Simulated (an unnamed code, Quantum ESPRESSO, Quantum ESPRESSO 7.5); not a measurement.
# Au(111) with two intrinsic faults two layers apart (four hcp-stacked layers): ballistic transmission

How well does the junction conduct in the ballistic limit? It is: Au(111) with two intrinsic faults two layers apart (four hcp-stacked layers).

Calculated with Quantum ESPRESSO 7.5; plane-wave DFT, PBE, JTH PAW pseudopotentials (cross-check by the unnamed code with PAW datasets).

## Step 1: The structure

The cell holds 16 atoms: 16 Au. Its edges and angles: a = 2.949 Å, b = 2.949 Å, c = 38.521 Å, α = 90.0°, β = 90.0°, γ = 60.0°. It derives from Au. Regions: left lead, 6 atoms (6 Au); channel, 4 atoms (4 Au); right lead, 6 atoms (6 Au). The structure is stacked along c, and the current runs across the ab planes.

Structure file:

```cif
data_structure
_symmetry_space_group_name_H-M 'P 1'
_symmetry_Int_Tables_number 1
_cell_length_a 2.9486
_cell_length_b 2.9486
_cell_length_c 38.5208
_cell_angle_alpha 90.000
_cell_angle_beta 90.000
_cell_angle_gamma 60.000
_cell_volume 290.05
loop_
_atom_site_label
_atom_site_type_symbol
_atom_site_fract_x
_atom_site_fract_y
_atom_site_fract_z
_atom_site_occupancy
Au1 Au 0.00000 0.00000 0.00000 1
Au2 Au 0.33333 0.33333 0.06250 1
Au3 Au 0.66667 0.66667 0.12500 1
Au4 Au 0.00000 0.00000 0.18750 1
Au5 Au 0.33333 0.33333 0.25000 1
Au6 Au 0.66667 0.66667 0.31250 1
Au7 Au 0.33333 0.33333 0.37500 1
Au8 Au 0.66667 0.66667 0.43750 1
Au9 Au 0.33333 0.33333 0.50000 1
Au10 Au 0.66667 0.66667 0.56250 1
Au11 Au 0.00000 0.00000 0.62500 1
Au12 Au 0.33333 0.33333 0.68750 1
Au13 Au 0.66667 0.66667 0.75000 1
Au14 Au 0.00000 0.00000 0.81250 1
Au15 Au 0.33333 0.33333 0.87500 1
Au16 Au 0.66667 0.66667 0.93750 1
```

## Step 2: Self-consistent run

One periodic cell holds a stretch of lead, the junction and more lead; the atoms stay as built.

File scf.in:

```
&control
  prefix = 'scf'
  outdir = './out'
  pseudo_dir = './pseudo'
  calculation = 'scf'
  tprnfor = .true.
/
&system
  ibrav = 0
  nat = 16
  ntyp = 1
  ecutwfc = 45
  ecutrho = 360
  occupations = 'smearing'
  smearing = 'mv'
  degauss = 0.01
/
&electrons
  conv_thr = 1e-07
  mixing_beta = 0.25
  electron_maxstep = 120
  mixing_mode = 'local-TF'
/
ATOMIC_SPECIES
  Au  196.9666  Au.GGA_PBE-JTH.UPF
CELL_PARAMETERS angstrom
  2.94863527754790 0.00000000000000 0.00000000000000
  1.47431763877395 2.55359305685146 0.00000000000000
  0.00000000000000 0.00000000000000 38.52080996033183
ATOMIC_POSITIONS crystal
  Au  0.000000000000 0.000000000000 0.000000000000
  Au  0.333333333000 0.333333333000 0.062500000000
  Au  0.666666667000 0.666666667000 0.125000000000
  Au  0.000000000000 0.000000000000 0.187500000000
  Au  0.333333333000 0.333333333000 0.250000000000
  Au  0.666666667000 0.666666667000 0.312500000000
  Au  0.333333333000 0.333333333000 0.375000000000
  Au  0.666666667000 0.666666667000 0.437500000000
  Au  0.333333333000 0.333333333000 0.500000000000
  Au  0.666666667000 0.666666667000 0.562500000000
  Au  0.000000000000 0.000000000000 0.625000000000
  Au  0.333333333000 0.333333333000 0.687500000000
  Au  0.666666667000 0.666666667000 0.750000000000
  Au  0.000000000000 0.000000000000 0.812500000000
  Au  0.333333333000 0.333333333000 0.875000000000
  Au  0.666666667000 0.666666667000 0.937500000000
K_POINTS automatic
  9 9 1 0 0 0
```

The run is started by

```console
OMP_NUM_THREADS=1 mpirun -n 4 pw.x -nk 4 -in scf.in > scf.out
```

Log:

```text
Program PWSCF v.7.5 starts
[citation notice left out]

     Parallel version (MPI & OpenMP), running on       4 processor cores
     Number of MPI processes:                 4
     Threads/MPI process:                     1

     MPI processes distributed on     1 nodes
[...]
Current dimensions of program PWSCF are:
     Max number of different atomic species (ntypx) = 10
     Max number of k-points (npk) =  40000
     Max angular momentum in pseudopotentials (lmaxx) =  4
     file Au.GGA_PBE-JTH.UPF: wavefunction(s)  6S 0S 6P 0P 5D 0D renormalized
     Message from routine setup:
     using ibrav=0 with symmetry is DISCOURAGED, use correct ibrav instead

     K-points division:     npool     =       4
     Subspace diagonalization in iterative solution of the eigenvalue problem:
     a serial algorithm will be used

     G-vector sticks info
     --------------------
     sticks:   dense  smooth     PW     G-vecs:    dense   smooth      PW
     Sum         769     379    121               225787    79709   13973

     Using Slab Decomposition

     bravais-lattice index     =            0
     lattice parameter (alat)  =       5.5721  a.u.
     unit-cell volume          =    1957.3332 (a.u.)^3
     number of atoms/cell      =           16
     number of atomic types    =            1
     number of electrons       =       176.00
     number of Kohn-Sham states=          106
     kinetic-energy cutoff     =      45.0000  Ry
     charge density cutoff     =     360.0000  Ry
     scf convergence threshold =      1.0E-07
     mixing beta               =       0.2500
     number of iterations used =            8  local-TF  mixing
     Exchange-correlation= SLA PW PBX PBC
                           (   1   4   3   4   0   0   0)

     celldm(1)=   5.572113  celldm(2)=   0.000000  celldm(3)=   0.000000
     celldm(4)=   0.000000  celldm(5)=   0.000000  celldm(6)=   0.000000

     crystal axes: (cart. coord. in units of alat)
               a(1) = (   1.000000   0.000000   0.000000 )
               a(2) = (   0.500000   0.866025   0.000000 )
               a(3) = (   0.000000   0.000000  13.063945 )

     reciprocal axes: (cart. coord. in units 2 pi/alat)
               b(1) = (  1.000000 -0.577350  0.000000 )
               b(2) = (  0.000000  1.154701  0.000000 )
               b(3) = (  0.000000  0.000000  0.076547 )

     PseudoPot. # 1 for Au read from file:
     ./pseudo/Au.GGA_PBE-JTH.UPF
     Pseudo is Projector augmented-wave + core cor, Zval = 11.0
     Generated using ATOMPAW code
     Shape of augmentation charge: SINC**2
     Using radial grid of 1127 points,  6 beta functions with:
                l(1) =   0
                l(2) =   0
                l(3) =   1
                l(4) =   1
                l(5) =   2
                l(6) =   2
     Q(r) pseudized with 0 coefficients

     atomic species   valence    mass     pseudopotential
     Au               11.00   196.96660     Au( 1.00)

      6 Sym. Ops. (no inversion) found

   Cartesian axes

     site n.     atom                  positions (alat units)
         1        Au     tau(   1) = (   0.0000000   0.0000000   0.0000000  )
         2        Au     tau(   2) = (   0.5000000   0.2886751   0.8164966  )
         3        Au     tau(   3) = (   1.0000000   0.5773503   1.6329932  )
         4        Au     tau(   4) = (   0.0000000   0.0000000   2.4494897  )
         5        Au     tau(   5) = (   0.5000000   0.2886751   3.2659863  )
         6        Au     tau(   6) = (   1.0000000   0.5773503   4.0824829  )
         7        Au     tau(   7) = (   0.5000000   0.2886751   4.8989795  )
         8        Au     tau(   8) = (   1.0000000   0.5773503   5.7154761  )
         9        Au     tau(   9) = (   0.5000000   0.2886751   6.5319726  )
        10        Au     tau(  10) = (   1.0000000   0.5773503   7.3484692  )
        11        Au     tau(  11) = (   0.0000000   0.0000000   8.1649658  )
        12        Au     tau(  12) = (   0.5000000   0.2886751   8.9814624  )
        13        Au     tau(  13) = (   1.0000000   0.5773503   9.7979590  )
        14        Au     tau(  14) = (   0.0000000   0.0000000  10.6144556  )
        15        Au     tau(  15) = (   0.5000000   0.2886751  11.4309521  )
        16        Au     tau(  16) = (   1.0000000   0.5773503  12.2474487  )

     number of k points=    12  Marzari-Vanderbilt smearing, width (Ry)=  0.0100
                       cart. coord. in units 2pi/alat
        k(    1) = (   0.0000000   0.0000000   0.0000000), wk =   0.0246914
        k(    2) = (   0.0000000   0.1283001   0.0000000), wk =   0.1481481
        k(    3) = (   0.0000000   0.2566001   0.0000000), wk =   0.1481481
        k(    4) = (   0.0000000   0.3849002   0.0000000), wk =   0.1481481
        k(    5) = (   0.0000000   0.5132002   0.0000000), wk =   0.1481481
        k(    6) = (   0.1111111   0.1924501   0.0000000), wk =   0.1481481
        k(    7) = (   0.1111111   0.3207501   0.0000000), wk =   0.2962963
        k(    8) = (   0.1111111   0.4490502   0.0000000), wk =   0.2962963
        k(    9) = (   0.1111111  -0.5773503   0.0000000), wk =   0.1481481
        k(   10) = (   0.2222222   0.3849002   0.0000000), wk =   0.1481481
        k(   11) = (   0.2222222  -0.6415003   0.0000000), wk =   0.2962963
        k(   12) = (   0.3333333  -0.5773503   0.0000000), wk =   0.0493827

     Dense  grid:   225787 G-vectors     FFT dimensions: (  36,  36, 450)

     Smooth grid:    79709 G-vectors     FFT dimensions: (  24,  24, 320)

     Estimated max dynamical RAM per process >     444.35 MB

     Estimated total dynamical RAM >       1.57 GB

     Initial potential from superposition of free atoms

     starting charge     175.9983, renormalised to     176.0000
     Starting wfcs are  288 randomized atomic wfcs
     Checking if some PAW data can be deallocated...

     total cpu time spent up to now is        8.7 secs

     per-process dynamical memory:   214.1 Mb

     Self-consistent Calculation

     iteration #  1     ecut=    45.00 Ry     beta= 0.25
     Davidson diagonalization with overlap
     ethr =  1.00E-02,  avg # of iterations =  2.4

     Threshold (ethr) on eigenvalues was too large:
     Diagonalizing with lowered threshold

     Davidson diagonalization with overlap
     ethr =  3.68E-04,  avg # of iterations =  5.2

     total cpu time spent up to now is       28.9 secs

     total energy              =  -12402.37687164 Ry
     estimated scf accuracy    <       0.81652159 Ry

     iteration #  2     ecut=    45.00 Ry     beta= 0.25
[...]
12.1903  12.2167  12.2167  12.4570  12.4570  12.4640  12.4640  12.6007
    12.6007  12.6709  12.6709  12.7274  12.7274  13.1628  13.1696  14.0230
    17.4343  18.5344  18.5370  20.6464  20.6465  23.0431  23.0482  25.5308
    25.5314  27.9224

          k = 0.0000 0.1283 0.0000 (  9861 PWs)   bands (ev):

     5.8265   5.9485   5.9587   6.3143   6.3200   6.8739   6.8774   7.5098
     7.5166   7.9867   8.0056   8.1708   8.1914   8.1996   8.2125   8.2218
     9.8467   9.8969   9.9378   9.9680  10.0108  10.0816  10.1076  10.1291
    10.1326  10.1513  10.1574  10.1707  10.2054  10.2272  10.2480  10.3569
    10.3741  10.4110  10.4460  10.4572  10.4829  10.5002  10.5003  10.5139
    10.5227  10.5396  10.5467  10.5689  10.5821  10.5827  10.5866  10.6069
    10.6234  10.6429  10.6463  10.6573  10.6965  10.7058  10.7148  10.7550
    10.7687  10.7949  10.9020  10.9366  11.0639  11.1858  11.2398  11.3408
    11.3531  11.4446  11.4657  11.5043  11.5187  11.6000  11.6058  11.6235
    11.6302  11.7262  11.7512  11.7833  11.8164  11.9384  11.9503  11.9657
    12.0214  12.1568  12.2979  12.3781  12.4086  12.5049  12.5538  12.6104
    12.7052  12.7499  12.8477  13.2892  13.4921  14.4277  14.4758  15.3546
    17.4259  18.6674  18.7147  20.8236  20.8671  23.2298  23.2509  25.7084
    25.7333  28.0193

          k = 0.0000 0.2566 0.0000 (  9944 PWs)   bands (ev):

     6.7940   6.8749   6.9261   7.1633   7.2406   7.6388   7.6933   8.1900
     8.2349   8.5479   8.6727   8.7458   8.7494   8.7828   8.8665   8.9454
     9.3044   9.3806   9.4808   9.6291   9.6815   9.6986   9.7797   9.7996
     9.8454   9.8937   9.9163   9.9264   9.9566  10.0583  10.0721  10.0983
    10.1828  10.2704  10.3263  10.4510  10.4894  10.5273  10.5379  10.5816
    10.5962  10.6009  10.6091  10.6482  10.6883  10.7259  10.7262  10.7562
    10.8131  10.8420  10.8518  10.9148  10.9774  11.0121  11.0540  11.0622
    11.0805  11.0945  11.1660  11.2002  11.2408  11.2727  11.2793  11.3248
    11.3730  11.3801  11.4126  11.4140  11.4577  11.5239  11.6143  11.6275
    11.6816  11.7691  11.7967  11.9058  11.9393  12.0082  12.1237  12.1538
    12.3092  12.3242  12.4003  12.4782  12.5614  12.7014  12.7477  12.8074
    13.0075  13.1983  13.7444  14.3834  14.6393  15.7962  15.8609  17.2914
    17.6137  19.1594  19.5432  21.2873  21.6179  23.5836  23.6164  24.7405
    24.9363  25.0434

          k = 0.0000 0.3849 0.0000 (  9962 PWs)   bands (ev):

     7.7592   7.8247   7.8936   8.0206   8.0551   8.2029   8.3194   8.3770
     8.3849   8.4767   8.5870   8.6898   8.7263   8.7885   8.7976   8.8862
     8.9275   8.9738   9.0549   9.1274   9.2634   9.4161   9.4821   9.5345
     9.6580   9.7594   9.8720  10.0117  10.1964  10.2318  10.3602  10.4109
    10.4367  10.4399  10.4639  10.4915  10.4981  10.5540  10.5964  10.6377
    10.6407  10.7114  10.7949  10.8229  10.8997  10.9002  11.0090  11.0639
    11.1261  11.1873  11.2598  11.3313  11.4328  11.4458  11.6078  11.6710
    11.7097  11.7400  11.8869  11.9018  12.0459  12.0566  12.0903  12.1089
    12.1370  12.1371  12.1564  12.1646  12.1844  12.2019  12.2135  12.2218
    12.2427  12.2495  12.2714  12.2852  12.3145  12.3589  12.4055  12.4154
    12.4834  12.5135  12.6695  12.7157  12.7769  12.8304  12.8484  12.8588
    13.7478  14.0007  14.7676  15.4819  15.8296  16.9360  17.1178  18.0128
    19.3262  19.8775  20.5644  20.6457  20.8557  20.9850  21.1304  21.4220
    21.7397  21.8552

          k = 0.0000 0.5132 0.0000 ( 10002 PWs)   bands (ev):

     7.9364   8.0022   8.1070   8.1601   8.2134   8.2336   8.3067   8.3408
     8.3999   8.4600   8.4763   8.5192   8.5373   8.5658   8.5871   8.6191
     8.6755   8.7097   8.7736   8.8549   9.0171   9.2268   9.3261   9.3827
     9.4606   9.7446   9.8334  10.0008  10.1541  10.1948  10.2637  10.2890
    10.3158  10.3792  10.4136  10.5625  10.5856  10.6410  10.7142  10.7676
    10.9204  10.9310  10.9921  11.1104  11.1568  11.3569  11.4291  11.4394
    11.5066  11.8015  11.8463  11.8666  11.8950  12.2146  12.2620  12.3049
    12.3143  12.5458  12.5581  12.5661  12.6314  12.6536  12.6638  12.6764
    12.6843  12.7017  12.7138  12.7371  12.7601  12.7696  12.7722  12.7972
    12.8121  12.8175  12.8460  12.8649  12.8676  12.8832  12.9418  12.9733
    13.3881  13.7160  13.9078  13.9923  14.0840  14.2515  14.3291  14.5261
    14.9447  15.3066  16.1138  16.4080  17.0060  17.1345  17.1944  17.2838
    17.5102  17.7370  17.9662  18.3758  18.7902  18.9281  19.0594  19.6058
    19.6989  19.8740

          k = 0.1111 0.1925 0.0000 (  9900 PWs)   bands (ev):

     6.4996   6.6108   6.6196   6.9463   6.9466   7.4597   7.4616   8.0689
     8.0694   8.5506   8.5529   8.6860   8.6947   8.6953   8.7081   8.7146
     9.5907   9.5934   9.6795   9.6888   9.7156   9.7177   9.8243   9.8449
     9.8693   9.8762   9.8796   9.9646   9.9743   9.9938  10.0391  10.0806
    10.0928  10.1784  10.2383  10.3422  10.4233  10.4522  10.4826  10.5031
    10.5705  10.6240  10.6369  10.6556  10.6563  10.6798  10.7083  10.7645
    10.7931  10.8066  10.8106  10.8131  10.9347  10.9409  10.9895  10.9965
    11.0101  11.0656  11.0688  11.1283  11.1508  11.1979  11.2412  11.2510
    11.3163  11.3704  11.3718  11.3846  11.3860  11.4245  11.4521  11.5515
    11.7345  11.7476  11.8091  11.8688  11.9242  11.9489  12.1039  12.1176
    12.1923  12.2091  12.4125  12.4216  12.5688  12.5965  12.6736  12.6942
    12.7375  13.3456  13.3460  14.2491  14.2536  15.5006  15.5034  16.8396
    17.4691  19.1076  19.1149  21.2611  21.2623  23.5750  23.5762  25.8729
    25.8793  26.9220

[...]
the Fermi energy is    14.6376 ev

!    total energy              =  -12402.27105537 Ry
     total all-electron energy =    -12402.271055 Ry
     estimated scf accuracy    <       0.00000006 Ry
     smearing contrib. (-TS)   =       0.00019563 Ry
     internal energy E=F+TS    =  -12402.27125101 Ry

     The total energy is F=E-TS. E is the sum of the following terms:
     one-electron contribution =     183.48951192 Ry
     hartree contribution      =     125.55225464 Ry
     xc contribution           =    -178.26857639 Ry
     ewald contribution        =   -1126.39939230 Ry
     one-center paw contrib.   =  -11406.64504888 Ry

     convergence has been achieved in  16 iterations

     Forces acting on atoms (cartesian axes, Ry/au):

     atom    1 type  1   force =     0.00000000    0.00000000   -0.00015653
     atom    2 type  1   force =     0.00000000    0.00000000    0.00009212
     atom    3 type  1   force =     0.00000000    0.00000000   -0.00008562
     atom    4 type  1   force =     0.00000000    0.00000000    0.00026980
     atom    5 type  1   force =     0.00000000    0.00000000   -0.00119856
     atom    6 type  1   force =     0.00000000    0.00000000   -0.00189093
     atom    7 type  1   force =     0.00000000    0.00000000    0.00087124
     atom    8 type  1   force =     0.00000000    0.00000000   -0.00091244
     atom    9 type  1   force =     0.00000000    0.00000000    0.00190771
     atom   10 type  1   force =     0.00000000    0.00000000    0.00134012
     atom   11 type  1   force =     0.00000000    0.00000000   -0.00010143
     atom   12 type  1   force =     0.00000000    0.00000000    0.00006642
     atom   13 type  1   force =     0.00000000    0.00000000   -0.00010508
     atom   14 type  1   force =     0.00000000    0.00000000   -0.00001788
     atom   15 type  1   force =     0.00000000    0.00000000   -0.00015917
     atom   16 type  1   force =     0.00000000    0.00000000    0.00008022

     Total force =     0.003494     Total SCF correction =     0.000679
     SCF correction compared to forces is large: reduce conv_thr to get better values

[...]
=------------------------------------------------------------------------------=
   JOB DONE.
=------------------------------------------------------------------------------=
```

Wall time 4.3 min (4 MPI ranks of Arm Neoverse V2, shared host); peak memory 1.6 GiB.

Read from the output:

- free energy: -168741.4940 eV
- Fermi energy: 14.64 eV

The program's own clock; routines nest. Time by routine:

```
     routine  wall time (s)  calls
       PWSCF          254.7      1
   electrons          243.9      1
     c_bands          211.5     17
     cegterg          187.4     51
       h_psi          97.27    353
        fftw          56.85  49384
    vloc_psi          55.75    353
      calbec          26.41    416
  add_vuspsi          20.42    353
       s_psi          20.39    353
h_psi:calbec          20.35    353
    sum_band          16.31     17
    init_run           8.57      1
     PAW_pot           8.31     17
```

The run needed 16 iterations to bring the estimated error under 1e-07 Ry; the largest force on any atom, held or free, is 0.05 eV/Å.

(Part 1 of 4 ends here.)

[Logs are printed without paths, hosts, clocks, repeated set-up lines and the standing remarks that a program may print on its own settings, such as how far it seeks lower states.]

[Hosts, paths, dates, database ids (printed as entryN), source tags and the programs' standing remarks are cut or masked in the printed files.]

[Maps of the electrostatic potential energy from the unnamed code leave out the sawtooth potential of an applied field or a dipole correction, so their vacuum need not be flat; planar profiles and work functions include it.]
